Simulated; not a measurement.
# Pd(111) / 4 layers Os(0001) / Pd(111): conductance against the span of the transmission's k-mesh, part 2 of 2

Wanted: the least effort in the span of the transmission's k-mesh that serves for the transmission of Pd(111) / 4 layers Os(0001) / Pd(111).

unnamed code; plane-wave DFT, PBE, PAW files; ballistic transport by layer matching (Landauer), zero bias.

So far, junction conductance per cell (G₀): step 4 (rung 3) 0.475; step 5 (rung 4) 0.471. Also lead conductance per cell (G₀): step 4 1.28; step 5 1.30.

## 6. Rung 5

This rung of a ladder sets the span of the transmission's k-mesh to 100 Å.

Contents of input.yaml:

```yaml
crystal:
  lattice:
    - [2.7505039575, 0.0, 0.0]
    - [-1.3752519787, 2.3820063004, 0.0]
    - [0.0, 0.0, 30.9944276057]
  atoms:
    - { symbol: Pd, position: [0.0, 0.0, 0.0362287232] }
    - { symbol: Pd, position: [0.3333333333, 0.6666666667, 0.1086861696] }
    - { symbol: Pd, position: [0.6666666667, 0.3333333333, 0.181143616] }
    - { symbol: Pd, position: [0.0, 0.0, 0.2536010624] }
    - { symbol: Os, position: [0.3333333333, 0.6666666667, 0.3242579776] }
    - { symbol: Os, position: [0.6666666667, 0.3333333333, 0.3931143616] }
    - { symbol: Os, position: [0.3333333333, 0.6666666667, 0.4619707456] }
    - { symbol: Os, position: [0.6666666667, 0.3333333333, 0.5308271296] }
    - { symbol: Pd, position: [0.0, 0.0, 0.6014840448] }
    - { symbol: Pd, position: [0.3333333333, 0.6666666667, 0.6739414912] }
    - { symbol: Pd, position: [0.6666666667, 0.3333333333, 0.7463989376] }
    - { symbol: Pd, position: [0.0, 0.0, 0.818856384] }
    - { symbol: Pd, position: [0.3333333333, 0.6666666667, 0.8913138304] }
    - { symbol: Pd, position: [0.6666666667, 0.3333333333, 0.9637712768] }
kpoints:
  mp_grid: { grid: [13, 13, 1] }
hamiltonian:
  xc: pbe
scf:
  occupations: { method: fermi_dirac, width: 0.1 }
output:
  transmission:
    leads: [[0, 1]]
    kmesh: [42, 42]
    e_range: [-0.27, 0.27]
    de: 0.036
```

Started as:

```sh
dft run input.yaml --threads 4 --pin off --max-ram 8192MiB --backend cpu --events-out ev --progress --plain --runs-dir out
```

Numbers of over 12 decimals in the logs are rounded to 6 here.

Log:

```text
[...]
Crystal: 14 atoms, lattice volume = 203.067 Å³
Basis set: ecut = 420 eV, 3961 PW (Γ)
Bands: 147, of which v1, the nominal top of the filled ones, is band 122 counted from 1 (121 counted from 0)
Symmetry: 12 space group operations
[...]
k-points: 21 of 169
[...]
--- Transmission ---
  basis      : 55 plane waves across, 50 finite elements along
  points     : 169, standing for a mesh of 42 x 42
[...]
filled         : 41.1 meV over the level at which it is neutral
    channels       : 1.228458e0 a spin
[...]
slowest decay  : 0.0560 /Å at (0.3810, 0.2381)
  junction   : crystal 0 to crystal 0, -1.55 to 27.20 Å
    transmission   : 4.512946e-1 a spin
[...]
resistance     : 1.2117e-3 Ω µm² beyond half of each lead's own
[key lines of the parts left out:]
SCF converged after 10 iterations
Free energy (F): -115266.509694 eV
Fermi energy:    21.646812 eV
```

It took 3 min on 4 threads of Arm Neoverse V1, shared host; peak memory 1.1 GiB.

Numbers from this step:

```yaml
ballistic_conductance_of_the_lead: 1.56e15 S/m²
estimated_errors_of_the_lead_s_conductance: 0, 2.1, 14.6 % (band edges, k-mesh, distance from neutral)
lead_conductance_per_cell: 1.321 G₀
conductance_of_the_junction: 5.40e14 S/m²
junction_conductance_per_cell: 0.4566 G₀
estimated_errors_of_the_junction_s_conductance: 0.7, 1.9, 3, 11.4, 6.2 % (energy step, band edges, k-mesh, leads' steps, distance from neutral)
area_resistance_that_the_stack_adds_contact_term_taken_off_spin_by_spin: 1.212 fΩ m²
```

The conductance of the junction is 5.4e14 S/m², 3.0 % under the 5.6e14 S/m² of the last finished run, within the error estimates, leads' steps apart, of 5.9 and 6.2 %. The estimate from the leads' steps, 11 %, is larger still.

## 7. Rung 6

This rung of a ladder sets the span of the transmission's k-mesh to 150 Å.

input.yaml, as its differences from that of step 6:

```diff
@@ -29,3 +29,3 @@
     leads: [[0, 1]]
-    kmesh: [42, 42]
+    kmesh: [64, 64]
     e_range: [-0.27, 0.27]
```

Log:

```text
[...]
Crystal: 14 atoms, lattice volume = 203.067 Å³
Basis set: ecut = 420 eV, 3961 PW (Γ)
Bands: 147, of which v1, the nominal top of the filled ones, is band 122 counted from 1 (121 counted from 0)
Symmetry: 12 space group operations
[...]
k-points: 21 of 169
[...]
--- Transmission ---
  basis      : 55 plane waves across, 50 finite elements along
  points     : 374, standing for a mesh of 64 x 64
[...]
filled         : 41.0 meV over the level at which it is neutral
    channels       : 1.220459e0 a spin
[...]
slowest decay  : 0.0152 /Å at (0.3125, 0.2969)
  junction   : crystal 0 to crystal 0, -1.55 to 27.20 Å
    transmission   : 4.494703e-1 a spin
[...]
resistance     : 1.2148e-3 Ω µm² beyond half of each lead's own
[key lines of the parts left out:]
SCF converged after 10 iterations
Free energy (F): -115266.509694 eV
Fermi energy:    21.646812 eV
```

The job ended after 6.2 min (4 threads; peak memory 1.1 GiB; 20 min of CPU time).

This step gave:

```yaml
estimated_errors_of_the_lead_s_conductance: 0, 1.2, 14 % (band edges, k-mesh, distance from neutral)
lead_conductance_per_cell: 1.316 G₀
conductance_of_the_junction: 5.38e14 S/m²
junction_conductance_per_cell: 0.4553 G₀
estimated_errors_of_the_junction_s_conductance: 1.2, 1.6, 1.3, 11.3, 6 % (energy step, band edges, k-mesh, leads' steps, distance from neutral)
area_resistance_that_the_stack_adds_contact_term_taken_off_spin_by_spin: 1.215 fΩ m²
```

The conductance of the junction is 5.4e14 S/m², 0.28 % under the 5.4e14 S/m² of the last finished run, within the error estimates, leads' steps apart, of 6.2 and 6 %. The estimate from the leads' steps, 11 %, is larger still.

## 8. All levels side by side

Times are for 4 threads of Arm Neoverse V1, shared host. The runs compared:

```csv
no.,rung (Å),conductance of the junction (S/m²),"area resistance that the stack adds (contact term taken off, spin by spin) (fΩ m²)",time,memory (GiB)
1,35,5.61e14,1.119,41 s,1.1
2,60,5.56e14,1.145,76 s,1.1
3,100,5.40e14,1.212,3 min,1.1
4,150,5.38e14,1.215,6.2 min,1.1
```

The runs together. Transmission, zone mean against energy, zero at the Fermi level:

```csv
energy (eV),35,60,100,150
-0.270,0.669,0.618,0.629,0.631
-0.234,0.629,0.618,0.617,0.622
-0.198,0.577,0.589,0.606,0.598
-0.162,0.584,0.523,0.556,0.570
-0.126,0.560,0.510,0.539,0.531
-0.090,0.534,0.492,0.526,0.519
-0.054,0.500,0.492,0.492,0.497
-0.018,0.476,0.503,0.465,0.465
0.018,0.457,0.464,0.451,0.449
0.054,0.504,0.420,0.414,0.423
0.090,0.430,0.385,0.366,0.375
0.126,0.331,0.317,0.333,0.331
0.162,0.274,0.290,0.277,0.285
0.198,0.242,0.252,0.247,0.249
0.234,0.232,0.190,0.209,0.206
0.270,0.186,0.181,0.194,0.183
```

## 9. Summary of results

| Property | Result |
| --- | --- |
| conductance, span of the transmission's k-mesh 35 | 0.5615×10¹⁵ S/m² |
| conductance, span of the transmission's k-mesh 60 | 0.5565×10¹⁵ S/m² |
| conductance, span of the transmission's k-mesh 100 | 0.5400×10¹⁵ S/m² |
| conductance, span of the transmission's k-mesh 150 | 0.5384×10¹⁵ S/m² |

**Reading.** Over the ladder the conductance spans 31 %. Distance from the last rung (150, 6.2 min): 10: 20 % in 18 s; 20: 8.7 % in 24 s; 35: 4.3 % in 41 s; 60: 3.4 % in 76 s; 100: 0.28 % in 3 min. From 100 on, every rung lies within 2 % of the last, at 48 % of its time. The area resistance, a difference of two terms and so more sensitive, spans 1.12 to 1.21 fΩ m² over the rungs at advised settings. The last rung is a reference, not a proven limit, and errors from the settings that all rungs share don't show in this ladder. Spin-orbit coupling is left out, which matters for Os. Among the rungs at advised settings, the program's error estimates for the conductances, leads' steps apart, run from 5.9 to 17 %. Os(0001) is stretched by 0.60 % in plane to fit Pd(111), at its own atomic volume.

[Logs are printed without paths, hosts, clocks, repeated set-up lines and the standing remarks that a program may print on its own settings, such as how far it seeks lower states.]

[Hosts, paths, dates, database ids (printed as entryN), source tags and the programs' standing remarks are cut or masked in the printed files.]
